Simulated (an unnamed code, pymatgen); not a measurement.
**Powder pattern of ScW**

Space group Pnma (no. 62), a = 4.8079 Å, b = 4.4068 Å, c = 6.7623 Å.

```csv
site,atom,x,y,z
4c,W,0.9999,3/4,0.3931
4c,Sc,0.9996,3/4,0.8635
```

A made-up structure: cell and coordinates come from a PBEsol relaxation of a made-up starting structure.

Give the powder pattern for neutrons of λ = 1.225 Å, 2θ from 5° to 50° (lines of intensity 0.1 or more; isotropic B of 0.19 Å² (W) and 0.41 Å² (Sc)).

| 2θ (°) | d (Å) | I | hkl |
| --- | --- | --- | --- |
| 17.986 | 3.9185 | 8.7 | 101 |
| 19.099 | 3.6921 | 17.0 | 011 |
| 29.522 | 2.4039 | 27.1 | 200 |
| 30.314 | 2.3426 | 100.0 | 112 |
| 32.279 | 2.2034 | 22.8 | 020 |
| 34.928 | 2.0409 | 9.0 | 103 |
| 35.401 | 2.0145 | 10.0 | 211 |
| 35.541 | 2.0068 | 0.6 | 013 |
| 37.194 | 1.9206 | 4.1 | 121 |
| 42.483 | 1.6906 | 11.9 | 004 |
| 44.306 | 1.6243 | 24.9 | 220 |
| 46.254 | 1.5594 | 1.3 | 301 |
| 46.854 | 1.5406 | 0.7 | 213 |
| 48.212 | 1.4997 | 0.2 | 114 |
| 48.292 | 1.4973 | 9.6 | 123 |

The strongest lines are 112 at 30.31°, 200 at 29.52° and 220 at 44.31°. Calculated with pymatgen: kinematic powder neutron diffraction, constant wavelength, bound coherent scattering lengths of natural elements, Lorentz factor 1/(sin² θ cos θ), nuclear scattering alone.

Intensity goes as |F|² × multiplicity × Lorentz factor, with F = Σ b exp(−B s²) × Σ exp 2πi(hx + ky + lz) over the elements, s = sin θ/λ (b in fm):

| hkl | s (Å⁻¹) | W: b·T × phase sum | Sc: b·T × phase sum | abs F | m | L | I |
| --- | --- | --- | --- | --- | --- | --- | --- |
| 112 | 0.213 | 4.82 × (-3.90) | 12.06 × (-3.96) | 66.5 | 8 | 15.2 | 100.0 |
| 011 | 0.135 | 4.84 × (2.49) | 12.20 × (-3.03) | 24.9 | 4 | 36.8 | 17.0 |
| 301 | 0.321 | 4.77 × (-3.13) | 11.78 × (2.62) | 15.9 | 4 | 7.0 | 1.3 |

For 112, |F| is 99 % of what all atoms in phase would give; for 301 it is 24 %.

Wall times of the underlying runs (ScW), all on 4 threads of Arm Neoverse V1, shared host:

| program | run | level | atoms | k-mesh | cutoff | wall time |
| --- | --- | --- | --- | --- | --- | --- |
| pymatgen | neutron powder pattern | – | – | – | – | 1.7 s |
| unnamed code | cell relaxation | PBEsol | 8 | 4×6×5 | 420 eV | 1.8 min |

[Logs are printed without paths, hosts, clocks, repeated set-up lines and the standing remarks that a program may print on its own settings, such as how far it seeks lower states.]

[A formula made up here can match a known compound.]
